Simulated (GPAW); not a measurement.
```xyz
3
Lattice="3.797 0.000 0.000 -1.899 3.289 0.000 0.000 0.000 16.965" Properties=species:S:1:pos:R:3 subject="1T-ZnBr2 monolayer: simulated STM images" method="GPAW, PAW setups; slab in vacuum (and 1 further level or step)" program="GPAW 26.7.0" settings_of_one_run="mode pw, cutoff 400 eV, PBE, k mesh (12, 12), fermi-dirac smearing, smearing width 0.05 eV, nbands 160, dipole on, probe 4.8 Å, height 3 Å, vac 7 Å, STM (-1, 1) V" cost="2 runs, 8.4 min in all on 1 thread of Arm Neoverse V2, shared host (the runs of this entry)" notes="The layer’s cell and atoms come from the relaxation; spin-orbit coupling and temperature are left out." work_function_both_faces_fermi_level_placed_in_the_gap_by_the_smearing="4.98 eV" ionisation_energy_from_the_upper_face_highest_filled_level_on_the_mesh="7.09 eV" electron_affinity_from_the_upper_face_lowest_empty_kohn_sham_level_on_the_mesh="3.59 eV" dipole_along_the_normal="-3.1e-4 e Å, near the numerical noise"
Br    1.899    1.096    7.000
Zn    0.000    0.000    8.483
Br    0.000    2.192    9.965
```

[Logs are printed without paths, hosts, clocks, repeated set-up lines and the standing remarks that a program may print on its own settings, such as how far it seeks lower states.]

[Hosts, paths, dates, database ids (printed as entryN), source tags and the programs' standing remarks are cut or masked in the printed files.]
